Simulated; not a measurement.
# Dielectric response of SrTe (001) films, part 2 of 4

How well do thin rocksalt SrTe (001) films screen a perpendicular field?

Plane-wave DFT, PBEsol, built-in PAW.

So far. Step 2 (Relaxation, 6 atoms, units 3): The gap is 1.81 eV, with the valence edge 4.51 eV and the conduction edge 2.70 eV under the upper vacuum level. Step 3 (Single point, 6 atoms, units 3, field 0.1 V/Å): The dipole is 0.108 e·Å, and the gap on the mesh 1.798 eV.

### Step 4. Single point, 6 atoms, units 3, field -0.1 V/Å

The input, input.yaml:

```yaml
crystal:
  lattice:
    - [4.70933116, 0.0, 0.0]
    - [0.0, 4.70933116, 0.0]
    - [0.0, 0.0, 24.66]
  atoms:
    - { symbol: Sr, position: [0.5, 0.5, 0.3696541294] }
    - { symbol: Te, position: [0.0, 0.0, 0.3645474657] }
    - { symbol: Sr, position: [0.0, 0.0, 0.500000016] }
    - { symbol: Te, position: [0.5, 0.5, 0.4999999761] }
    - { symbol: Sr, position: [0.5, 0.5, 0.6303459096] }
    - { symbol: Te, position: [0.0, 0.0, 0.6354525032] }
kpoints:
  mp_grid: { grid: [6, 6, 1] }
hamiltonian:
  xc: pbesol
scf:
  occupations: { method: fixed }
  convergence: { dr2_threshold: 1.0e-10 }
efield:
  axis: 3
  dipole_correction: true
  ramp_position: 0.97
  ramp_width: 0.06
  amplitude: -0.1
output:
  write_potential: true
  write_density: true
  volumetric_format: npy
```

The run is started by

```sh
dft run input.yaml --threads 4 --pin off --max-ram 8192MiB --backend cpu --events-out ev --progress --plain --runs-dir out
```

Numbers of over 12 decimals in the logs are rounded to 6 here.

Log:

```text
[...]
Crystal: 6 atoms, lattice volume = 546.905 Å³
Basis set: ecut = 420 eV, 10667 PW (Γ)
Bands: 47, of which v1, the nominal top of the filled ones, is band 39 counted from 1 (38 counted from 0)
Symmetry: 8 space group operations
k-points: 10 of 36
[...]
k-point 0: bands = [... 35 lower, -0.2098, -0.2098, -0.0020, -0.0020, 1.7963, 2.3402, 2.5940, 3.0138, ... 4 higher]
  k-point 1: bands = [... 35 lower, -0.6520, -0.4246, -0.4076, -0.2453, 2.3524, 2.7731, 2.9781, 3.3105, ... 4 higher]
  k-point 2: bands = [... 35 lower, -0.8062, -0.7448, -0.6287, -0.6226, 3.1344, 3.3174, 3.6458, 3.8713, ... 4 higher]
  k-point 9: bands = [... 35 lower, -0.9147, -0.9147, -0.7647, -0.2914, 2.1310, 2.1310, 3.6438, 3.6438, ... 4 higher]
[key lines of the parts left out:]
SCF converged after 13 iterations
Free energy (F): -31190.699206 eV
Fermi energy:    -0.002026 eV
Dipole field:    D = -0.035819 V/Å  (p = -0.108258 e·Å, saw-weighted, corrected)
```

Wall time 10 s (4 threads of Arm Neoverse V1, shared host); peak memory 0.95 GiB.

The dipole is -0.108 e·Å, and the gap on the mesh 1.798 eV.

### Step 5. Response with the atoms held, 6 atoms, units 3

This step: plane-wave DFT, PBEsol, built-in PAW; response to a field along the normal, atoms held.

The two fields give this film's response with the atoms held: the electronic part.

This step gave:

| Item | Value |
| --- | --- |
| equivalent conductor thickness p/(ε₀AE) | 8.833 Å |
| distance between the outer atoms | 6.681 Å |
| thickness | 9.99 Å |

Local field over the applied field, running mean. From the potentials at -0.1 and 0.1 V/Å; running mean over 3.33 Å, taken twice. The local field over applied field by z:

| z (Å) | local field over applied field |
| --- | --- |
| 5 | 0.935 |
| 6 | 0.809 |
| 7 | 0.610 |
| 8 | 0.393 |
| 9 | 0.236 |
| 10 | 0.163 |
| 11 | 0.154 |
| 12 | 0.158 |
| 13 | 0.157 |
| 14 | 0.153 |
| 15 | 0.179 |
| 16 | 0.279 |
| 17 | 0.463 |
| 18 | 0.684 |
| 19 | 0.861 |
| 20 | 0.959 |

Electrons, planar mean, per unit field. Induced electron density against z:

| z (Å) | induced electron density (e/Å³ per V/Å) |
| --- | --- |
| 4.5 | 3.3e-5 |
| 5.0 | 8.5e-5 |
| 5.5 | 2.1e-4 |
| 6.0 | 5.0e-4 |
| 6.5 | 0.00110 |
| 7.0 | 0.00211 |
| 7.5 | 0.00304 |
| 8.0 | 0.00264 |
| 8.5 | 9.8e-4 |
| 9.0 | 4.8e-5 |
| 9.5 | -6.6e-4 |
| 10.0 | -0.00151 |
| 10.5 | -7.7e-4 |
| 11.0 | 5.8e-4 |
| 11.5 | 0.00150 |
| 12.0 | 6.7e-4 |
| 12.5 | -2.5e-4 |
| 13.0 | -0.00146 |
| 13.5 | -9.8e-4 |
| 14.0 | 3.6e-4 |
| 14.5 | 0.00141 |
| 15.0 | 0.00103 |
| 15.5 | 1.0e-4 |
| 16.0 | -6.2e-4 |
| 16.5 | -0.00210 |
| 17.0 | -0.00313 |
| 17.5 | -0.00246 |
| 18.0 | -0.00139 |
| 18.5 | -6.5e-4 |
| 19.0 | -2.8e-4 |
| 19.5 | -1.1e-4 |
| 20.0 | -4.4e-5 |
| 20.5 | -1.7e-5 |

By hand: between -0.1 and 0.1 V/Å the dipole changes by 0.2165 e·Å, a slope of 1.083 e·Å²/V. A perfect conductor of thickness t has p = ε₀AEt, so t = 180.95 × 1.083 / 22.178 = 8.83 Å (e/ε₀ = 180.95 V·Å, A in Å²).

The induced dipole is that of a conductor 8.83 Å thick.

### Step 6. Relaxing in the field, 6 atoms, field 0.05 V/Å

This step: plane-wave DFT, PBEsol, built-in PAW.

Now the atoms may follow the field. A weak field makes forces of meV/Å to tens of meV/Å, so the force tolerance is set well below the usual one.

input.yaml, as its differences from that of step 4:

```diff
@@ -24,3 +24,6 @@
   ramp_width: 0.06
-  amplitude: -0.1
+  amplitude: 0.05
+relax:
+  f_tol: 0.0006
+  max_steps: 70
 output:
```

Log:

```text
[...]
Crystal: 6 atoms, lattice volume = 546.905 Å³
Basis set: ecut = 420 eV, 10667 PW (Γ), exchange–correlation on 64×64×360 points (8 copies of the dense FFT grid, shifted against one another)
Bands: 47, of which v1, the nominal top of the filled ones, is band 39 counted from 1 (38 counted from 0)
Symmetry: 8 space group operations
k-points: 10 of 36
[...]
SCF iter   1: F=—  HF=-31191.505321 eV  |F-HF|=—  |Δ(HF+E_count)|=         —  Δρ=1.25e-2  dr2=3.07e0  ethr=3.10e-3  p=0.061 e·Å  D=2.01e-2 V/Å  ΔV_dip=-0.50 eV  dr2_dipole=3.07e-4  V_vac-E_F(+/−)=7.54/6.91 eV  ⟨swp⟩=7.8  Hψ=1988  notcnv=0  defer=51
[...]
SCF iter  13: F=-31190.695104 eV  HF=-31190.695104 eV  |F-HF|=1.09e-10  |Δ(HF+E_count)|=  7.60e-10  Δρ=4.50e-8  dr2=1.17e-11  ethr=1.00e-12  p=0.054 e·Å  D=1.79e-2 V/Å  ΔV_dip=-0.44 eV  dr2_dipole=3.62e-14  V_vac-E_F(+/−)=4.83/4.15 eV  ⟨swp⟩=8.0  Hψ=2527  notcnv=0
SCF 1 converged in 13 iterations: F = -31190.695104 eV  dr2 = 1.17e-11
[...]
relax step   1: F+E_penalty+E_count = -31190.69510387 eV  Δ(F+E_penalty+E_count) = +0.000e0 eV  max|allowed force component| = 2.199e-2 eV/Å  Δτ_max = 0.0000 Å  (13 SCF iters, accepted)
[...]
SCF iter   9: F=-31190.695229 eV  HF=-31190.695229 eV  |F-HF|=1.46e-11  |Δ(HF+E_count)|=  1.93e-10  Δρ=5.28e-8  dr2=1.18e-11  ethr=1.00e-12  p=0.065 e·Å  D=2.15e-2 V/Å  ΔV_dip=-0.53 eV  dr2_dipole=1.86e-13  V_vac-E_F(+/−)=4.79/4.20 eV  ⟨swp⟩=8.1  Hψ=2582  notcnv=0
SCF 2 converged in 9 iterations: F = -31190.695229 eV  dr2 = 1.18e-11
relax step   2: F+E_penalty+E_count = -31190.69522851 eV  Δ(F+E_penalty+E_count) = -1.246e-4 eV  max|allowed force component| = 1.325e-2 eV/Å  Δτ_max = 0.0090 Å  (9 SCF iters, accepted)
SCF iter   1: F=—  HF=-31190.695177 eV  |F-HF|=—  |Δ(HF+E_count)|=         —  Δρ=4.61e-5  dr2=6.08e-5  ethr=9.96e-7  p=0.065 e·Å  D=2.15e-2 V/Å  ΔV_dip=-0.53 eV  dr2_dipole=4.10e-5  V_vac-E_F(+/−)=4.79/4.20 eV  ⟨swp⟩=5.7  Hψ=961  notcnv=0  defer=60
[...]
SCF iter   8: F=-31190.695284 eV  HF=-31190.695284 eV  |F-HF|=2.55e-11  |Δ(HF+E_count)|=  5.20e-10  Δρ=6.71e-8  dr2=1.44e-11  ethr=1.00e-12  p=0.061 e·Å  D=2.02e-2 V/Å  ΔV_dip=-0.50 eV  dr2_dipole=3.16e-13  V_vac-E_F(+/−)=4.81/4.18 eV  ⟨swp⟩=8.1  Hψ=2610  notcnv=0
SCF 3 converged in 8 iterations: F = -31190.695284 eV  dr2 = 1.44e-11
relax step   3: F+E_penalty+E_count = -31190.69528396 eV  Δ(F+E_penalty+E_count) = -5.544e-5 eV  max|allowed force component| = 7.064e-4 eV/Å  Δτ_max = 0.0031 Å  (8 SCF iters, accepted)
SCF iter   1: F=—  HF=-31190.695284 eV  |F-HF|=—  |Δ(HF+E_count)|=         —  Δρ=2.11e-6  dr2=1.01e-7  ethr=8.93e-10  p=0.061 e·Å  D=2.02e-2 V/Å  ΔV_dip=-0.50 eV  dr2_dipole=7.85e-10  V_vac-E_F(+/−)=4.81/4.18 eV  ⟨swp⟩=4.6  Hψ=890  notcnv=0  defer=45
[...]
SCF iter   5: F=-31190.695284 eV  HF=-31190.695284 eV  |F-HF|=1.09e-11  |Δ(HF+E_count)|=  5.09e-11  Δρ=5.39e-8  dr2=2.33e-11  ethr=1.00e-12  p=0.061 e·Å  D=2.02e-2 V/Å  ΔV_dip=-0.50 eV  dr2_dipole=3.92e-12  V_vac-E_F(+/−)=4.81/4.18 eV  ⟨swp⟩=7.6  Hψ=2502  notcnv=0
SCF 4 converged in 5 iterations: F = -31190.695284 eV  dr2 = 2.33e-11
relax step   4: F+E_penalty+E_count = -31190.69528408 eV  Δ(F+E_penalty+E_count) = -1.223e-7 eV  max|allowed force component| = 1.804e-4 eV/Å  Δτ_max = 0.0001 Å  (5 SCF iters, accepted)
NSCF: frozen V_eff on 10 k-points
the search or the solves at the SCF's close seem to have found levels that the self-consistency loop had missed (the run counts 1). By its estimate they hold under 1e-12 electrons; where the run keeps them, the occupations were computed again with them
SCF converged after 5 iterations
[...]
Free energy (F): -31190.695284 eV
[...]
Internal energy: -31190.695284 eV  (E = F + TS)
E sigma→0 (E₀):  -31190.695284 eV
Fermi energy:    -0.011446 eV
Dipole field:    D = 0.020216 V/Å  (p = 0.061100 e·Å, saw-weighted, corrected)
Work function:   not extracted (applied field tilts the vacuum); planar V_es + V_field profile in the machine report
[...]
--- Forces (eV/Å), atoms counted from 1 ---
  atom   1  Sr    -0.00000000     0.00000000    -0.00004045
  atom   2  Te     0.00000000     0.00000000    -0.00005729
  atom   3  Sr    -0.00000000     0.00000000     0.00018130
  atom   4  Te     0.00000000     0.00000000     0.00009051
  atom   5  Sr     0.00000000     0.00000000    -0.00006263
  atom   6  Te     0.00000000     0.00000000    -0.00010623
  max |Σ_I F_I| component: 5.21e-6 eV/Å
--- Band table (eV; the first three rows and the last of 10) ---
  k-point 0: bands = [... 35 lower, -0.1999, -0.1999, -0.0114, -0.0114, 1.7989, 2.3409, 2.6099, 3.0139, ... 4 higher]
  k-point 1: bands = [... 35 lower, -0.6594, -0.4271, -0.3934, -0.2590, 2.3559, 2.7778, 2.9950, 3.3247, ... 4 higher]
  k-point 2: bands = [... 35 lower, -0.7962, -0.7180, -0.6545, -0.6325, 3.1626, 3.3000, 3.6565, 3.8977, ... 4 higher]
  k-point 9: bands = [... 35 lower, -0.9179, -0.9179, -0.7584, -0.2965, 2.1333, 2.1333, 3.6459, 3.6459, ... 4 higher]
--- Relaxed structure (4 steps of the walk, 4 accepted, 0 SCFs on fresh bases) ---
  F+E_penalty+E_count = -31190.69528408 eV   max|allowed force component| = 1.804e-4 eV/Å
  atoms:
    - { symbol: Sr, position: [0.500000, 0.500000, 0.369864] }
    - { symbol: Te, position: [0, 0.0, 0.364403] }
    - { symbol: Sr, position: [0, 0.0, 0.500019] }
    - { symbol: Te, position: [0.500000, 0.500000, 0.500031] }
    - { symbol: Sr, position: [0.500000, 0.500000, 0.630481] }
    - { symbol: Te, position: [0, 0.0, 0.635202] }
```

Wall time 22 s (4 threads); peak memory 0.93 GiB; 87 s of CPU time.

Relaxation path:

| step | energy less that of the first step (eV) | largest force component (eV/Å) |
| --- | --- | --- |
| 1 | 0.0000 | 0.0220 |
| 2 | -0.0001 | 0.0133 |
| 3 | -0.0002 | 0.0007 |
| 4 | -0.0002 | 0.0002 |

Forces are held to the 8 operations that the run works with; a distortion that breaks them can't arise in this run.

Final coordinates:

```xyz
6
Lattice="4.7093 0.0000 0.0000 0.0000 4.7093 0.0000 0.0000 0.0000 24.6600" Properties=species:S:1:pos:R:3
Sr    2.3547    2.3547    9.1209
Te    0.0000    0.0000    8.9862
Sr    0.0000    0.0000   12.3305
Te    2.3547    2.3547   12.3308
Sr    2.3547    2.3547   15.5477
Te    0.0000    0.0000   15.6641
```

This step gave:

| Property | Result |
| --- | --- |
| gap on the k-mesh | 1.810 eV |
| dipole along the normal | 0.06110 e·Å |

The relaxation took 4 steps and lowered the energy by 1.8e-4 eV; the largest force on the free atoms ends at 1.8e-4 eV/Å.

The dipole is 0.0611 e·Å, and the gap on the mesh 1.810 eV.

### Step 7. Relaxing in the field, 6 atoms, field -0.05 V/Å

The opposite sign, again from the field-free geometry; the difference of the two cancels what relaxes without a field.

input.yaml, as its differences from that of step 6:

```diff
@@ -24,3 +24,3 @@
   ramp_width: 0.06
-  amplitude: 0.05
+  amplitude: -0.05
 relax:
```

Log:

```text
[...]
Crystal: 6 atoms, lattice volume = 546.905 Å³
Basis set: ecut = 420 eV, 10667 PW (Γ), exchange–correlation on 64×64×360 points (8 copies of the dense FFT grid, shifted against one another)
Bands: 47, of which v1, the nominal top of the filled ones, is band 39 counted from 1 (38 counted from 0)
Symmetry: 8 space group operations
k-points: 10 of 36
[...]
F+E_penalty+E_count = -31190.69528408 eV   max|allowed force component| = 1.805e-4 eV/Å
  atoms:
    - { symbol: Sr, position: [0.500000, 0.500000, 0.369519] }
    - { symbol: Te, position: [0, 0.0, 0.364798] }
    - { symbol: Sr, position: [0, 0.0, 0.499981] }
    - { symbol: Te, position: [0.500000, 0.500000, 0.499969] }
    - { symbol: Sr, position: [0.500000, 0.500000, 0.630136] }
    - { symbol: Te, position: [0, 0.0, 0.635597] }
[key lines of the parts left out:]
SCF converged after 5 iterations
Free energy (F): -31190.695284 eV
Fermi energy:    -0.011446 eV
Dipole field:    D = -0.020216 V/Å  (p = -0.061100 e·Å, saw-weighted, corrected)
```

It took 23 s on 4 threads; peak memory 0.93 GiB.

Step by step:

| step | energy less that of the first step (eV) | largest force component (eV/Å) |
| --- | --- | --- |
| 1 | 0.0000 | 0.0220 |
| 2 | -0.0001 | 0.0133 |
| 3 | -0.0002 | 0.0007 |
| 4 | -0.0002 | 0.0002 |

Forces are held to the 8 operations that the run works with; a distortion that breaks them can't arise in this run.

The relaxed structure:

```xyz
6
Lattice="4.7093 0.0000 0.0000 0.0000 4.7093 0.0000 0.0000 0.0000 24.6600" Properties=species:S:1:pos:R:3
Sr    2.3547    2.3547    9.1123
Te    0.0000    0.0000    8.9959
Sr    0.0000    0.0000   12.3295
Te    2.3547    2.3547   12.3292
Sr    2.3547    2.3547   15.5391
Te    0.0000    0.0000   15.6738
```

The relaxation took 4 steps and lowered the energy by 1.8e-4 eV; the largest force on the free atoms ends at 1.8e-4 eV/Å.

The dipole is -0.0611 e·Å, and the gap on the mesh 1.810 eV.

### Step 8. Response with the atoms relaxed, 6 atoms, units 3

This step: plane-wave DFT, PBEsol, built-in PAW; response to a field along the normal, atoms relaxed.

The two relaxed runs give the static response.

Numbers from this step:

| Item | Value |
| --- | --- |
| equivalent conductor thickness p/(ε₀AE) | 9.970 Å |
| distance between the outer atoms | 6.678 Å |

Local field over the applied field, running mean. From the potentials at -0.05 and 0.05 V/Å; running mean over 3.33 Å, taken twice. The local field over applied field by z:

| z (Å) | local field over applied field |
| --- | --- |
| 4.5 | 0.961 |
| 5.0 | 0.918 |
| 5.5 | 0.913 |
| 6.0 | 0.827 |
| 6.5 | 0.672 |
| 7.0 | 0.543 |
| 7.5 | 0.410 |
| 8.0 | 0.301 |
| 8.5 | 0.182 |
| 9.0 | -0.00592 |
| 9.5 | 0.0166 |
| 10.0 | 0.0507 |
| 10.5 | 0.0581 |
| 11.0 | 0.0802 |
| 11.5 | 0.0834 |
| 12.0 | 0.167 |
| 12.5 | 0.203 |
| 13.0 | 0.0945 |
| 13.5 | 0.0841 |
| 14.0 | 0.0653 |
| 14.5 | 0.0491 |
| 15.0 | 0.0397 |
| 15.5 | -0.0232 |
| 16.0 | 0.114 |
| 16.5 | 0.274 |
| 17.0 | 0.370 |
| 17.5 | 0.500 |
| 18.0 | 0.631 |
| 18.5 | 0.775 |
| 19.0 | 0.902 |
| 19.5 | 0.913 |
| 20.0 | 0.947 |
| 20.5 | 0.978 |

The induced dipole is that of a conductor 9.97 Å thick.

### Step 9. Relaxation, 10 atoms, units 5

This step: plane-wave DFT, PBEsol, built-in PAW.

System of this step: SrTe (001), 5 units. The cell holds 10 atoms: 5 Sr and 5 Te. Its edges and angles: a = 4.709 Å, b = 4.709 Å, c = 31.320 Å, α = 90.0°, β = 90.0°, γ = 90.0°. It derives from SrTe (rocksalt SrTe). Vacuum lies along c.

The next thickness, treated alike, so that differences show the interior and the faces cancel.

The input, input.yaml:

```yaml
crystal:
  lattice:
    - [4.70933116, 0.0, 0.0]
    - [0.0, 4.70933116, 0.0]
    - [0.0, 0.0, 31.32]
  atoms:
    - { symbol: Sr, position: [0.5, 0.5, 0.2873563218] }
    - { symbol: Te, position: [0.0, 0.0, 0.2873563218] }
    - { symbol: Sr, position: [0.0, 0.0, 0.3936781609] }
    - { symbol: Te, position: [0.5, 0.5, 0.3936781609] }
    - { symbol: Sr, position: [0.5, 0.5, 0.5] }
    - { symbol: Te, position: [0.0, 0.0, 0.5] }
    - { symbol: Sr, position: [0.0, 0.0, 0.6063218391] }
    - { symbol: Te, position: [0.5, 0.5, 0.6063218391] }
    - { symbol: Sr, position: [0.5, 0.5, 0.7126436782] }
    - { symbol: Te, position: [0.0, 0.0, 0.7126436782] }
kpoints:
  mp_grid: { grid: [6, 6, 1] }
hamiltonian:
  xc: pbesol
scf:
  occupations: { method: fixed }
  convergence: { dr2_threshold: 1.0e-09 }
efield:
  axis: 3
  dipole_correction: true
  ramp_position: 0.97
  ramp_width: 0.06
relax:
  f_tol: 0.003
  max_steps: 100
output:
  eigenvalues: true
  write_potential: true
  write_density: true
  volumetric_format: npy
  elf: true
```

Log:

```text
[...]
Crystal: 10 atoms, lattice volume = 694.609 Å³
Basis set: ecut = 420 eV, 13553 PW (Γ), exchange–correlation on 64×64×432 points (8 copies of the dense FFT grid, shifted against one another)
Bands: 78, of which v1, the nominal top of the filled ones, is band 65 counted from 1 (64 counted from 0)
Symmetry: 8 space group operations
k-points: 10 of 36
[...]
- { symbol: Te, position: [0.500000, 0.500000, 0.395333] }
    - { symbol: Sr, position: [0.500000, 0.500000, 0.500000] }
    - { symbol: Te, position: [0, 0.0, 0.500000] }
    - { symbol: Sr, position: [-3.3175716173606543e-19, 0.0, 0.606065] }
    - { symbol: Te, position: [0.500000, 0.500000, 0.604667] }
    - { symbol: Sr, position: [0.500000, 0.500000, 0.707506] }
    - { symbol: Te, position: [-5.92996170493587e-19, 0.0, 0.712185] }
[key lines of the parts left out:]
SCF converged after 6 iterations
Free energy (F): -51985.117621 eV
Fermi energy:    1.380354 eV
Dipole field:    D = -0.000001 V/Å  (p = -0.000004 e·Å, saw-weighted, corrected)
Work function:   Φ+ = 4.5259 eV   Φ− = 4.5259 eV
```

The job ended after 91 s (4 threads; peak memory 1.5 GiB).

Relaxation path:

| step | energy less that of the first step (eV) | largest force component (eV/Å) |
| --- | --- | --- |
| 1 | 0.0000 | 0.3743 |
| 2 | -0.0449 | 0.1527 |
| 3 | -0.0558 | 0.0108 |
| 4 | -0.0559 | 0.0075 |
| 5 | -0.0559 | 0.0005 |

The run keeps the 8 symmetry operations that it works with, so distortions that break them were not tested.

The atoms that moved most (Å):

| atom | dx | dy | dz | length |
| --- | --- | --- | --- | --- |
| Sr1 | 0.000 | 0.000 | 0.161 | 0.161 |
| Sr9 | 0.000 | 0.000 | -0.161 | 0.161 |
| Te8 | 0.000 | 0.000 | -0.052 | 0.052 |
| Te4 | 0.000 | 0.000 | 0.052 | 0.052 |
| Te10 | 0.000 | 0.000 | -0.014 | 0.014 |
| Te2 | 0.000 | 0.000 | 0.014 | 0.014 |
| Sr3 | 0.000 | 0.000 | 0.008 | 0.008 |
| Sr7 | 0.000 | 0.000 | -0.008 | 0.008 |

The relaxation took 5 steps and lowered the energy by 0.056 eV; the largest force on the free atoms ends at 4.9e-4 eV/Å.

The gap is 1.72 eV, with the valence edge 4.53 eV and the conduction edge 2.81 eV under the upper vacuum level.

### Step 10. Atoms held, 10 atoms, units 5, field 0.1 V/Å

The input, input.yaml:

```yaml
crystal:
  lattice:
    - [4.70933116, 0.0, 0.0]
    - [0.0, 4.70933116, 0.0]
    - [0.0, 0.0, 31.32]
  atoms:
    - { symbol: Sr, position: [0.5, 0.5, 0.292494358] }
    - { symbol: Te, position: [0.0, 0.0, 0.287815242] }
    - { symbol: Sr, position: [0.0, 0.0, 0.3939349205] }
    - { symbol: Te, position: [0.5, 0.5, 0.3953325254] }
    - { symbol: Sr, position: [0.5, 0.5, 0.5000000084] }
    - { symbol: Te, position: [0.0, 0.0, 0.4999999911] }
    - { symbol: Sr, position: [0.0, 0.0, 0.6060650897] }
    - { symbol: Te, position: [0.5, 0.5, 0.6046674617] }
    - { symbol: Sr, position: [0.5, 0.5, 0.7075056493] }
    - { symbol: Te, position: [0.0, 0.0, 0.7121847539] }
kpoints:
  mp_grid: { grid: [6, 6, 1] }
hamiltonian:
  xc: pbesol
scf:
  occupations: { method: fixed }
  convergence: { dr2_threshold: 1.0e-10 }
efield:
  axis: 3
  dipole_correction: true
  ramp_position: 0.97
  ramp_width: 0.06
  amplitude: 0.1
output:
  write_potential: true
  write_density: true
  volumetric_format: npy
```

Log:

```text
[...]
Crystal: 10 atoms, lattice volume = 694.609 Å³
Basis set: ecut = 420 eV, 13553 PW (Γ)
Bands: 78, of which v1, the nominal top of the filled ones, is band 65 counted from 1 (64 counted from 0)
Symmetry: 8 space group operations
k-points: 10 of 36
[...]
k-point 0: bands = [... 61 lower, 1.2466, 1.2466, 1.4219, 1.4219, 3.0811, 3.3138, 3.7079, 4.0110, ... 9 higher]
  k-point 1: bands = [... 61 lower, 0.8745, 1.0095, 1.0759, 1.1748, 3.6499, 3.8530, 4.1522, 4.3310, ... 9 higher]
  k-point 2: bands = [... 61 lower, 0.6065, 0.6319, 0.7933, 0.7957, 4.4695, 4.6829, 4.8092, 4.8631, ... 9 higher]
  k-point 9: bands = [... 61 lower, 0.5676, 0.5676, 0.7816, 1.0343, 3.2767, 3.2767, 4.0026, 4.0026, ... 9 higher]
[key lines of the parts left out:]
SCF converged after 13 iterations
Free energy (F): -51985.126412 eV
Fermi energy:    1.421922 eV
Dipole field:    D = 0.045822 V/Å  (p = 0.175895 e·Å, saw-weighted, corrected)
```

The job ended after 26 s (4 threads; peak memory 1.5 GiB; 100 s of CPU time).

The dipole is 0.176 e·Å, and the gap on the mesh 1.659 eV.

### Step 11. Single point, 10 atoms, units 5, field -0.1 V/Å

input.yaml, as its differences from that of step 10:

```diff
@@ -28,3 +28,3 @@
   ramp_width: 0.06
-  amplitude: 0.1
+  amplitude: -0.1
 output:
```

Log:

```text
[...]
Crystal: 10 atoms, lattice volume = 694.609 Å³
Basis set: ecut = 420 eV, 13553 PW (Γ)
Bands: 78, of which v1, the nominal top of the filled ones, is band 65 counted from 1 (64 counted from 0)
Symmetry: 8 space group operations
k-points: 10 of 36
[...]
k-point 0: bands = [... 61 lower, 1.2466, 1.2466, 1.4219, 1.4219, 3.0811, 3.3138, 3.7079, 4.0110, ... 9 higher]
  k-point 1: bands = [... 61 lower, 0.8745, 1.0095, 1.0759, 1.1748, 3.6499, 3.8530, 4.1522, 4.3310, ... 9 higher]
  k-point 2: bands = [... 61 lower, 0.6065, 0.6319, 0.7933, 0.7957, 4.4695, 4.6830, 4.8092, 4.8631, ... 9 higher]
  k-point 9: bands = [... 61 lower, 0.5676, 0.5676, 0.7816, 1.0343, 3.2767, 3.2767, 4.0026, 4.0026, ... 9 higher]
[key lines of the parts left out:]
SCF converged after 13 iterations
Free energy (F): -51985.126412 eV
Fermi energy:    1.421924 eV
Dipole field:    D = -0.045821 V/Å  (p = -0.175892 e·Å, saw-weighted, corrected)
```

The job ended after 26 s (4 threads; peak memory 1.5 GiB).

The dipole is -0.176 e·Å, and the gap on the mesh 1.659 eV.

[end of part 2 of 4]

[Logs are printed without paths, hosts, clocks, repeated set-up lines and the standing remarks that a program may print on its own settings, such as how far it seeks lower states.]

[Hosts, paths, dates, database ids (printed as entryN), source tags and the programs' standing remarks are cut or masked in the printed files.]

[Maps of the electrostatic potential energy from the program leave out the sawtooth potential of an applied field or a dipole correction, so their vacuum need not be flat; planar profiles and work functions include it.]
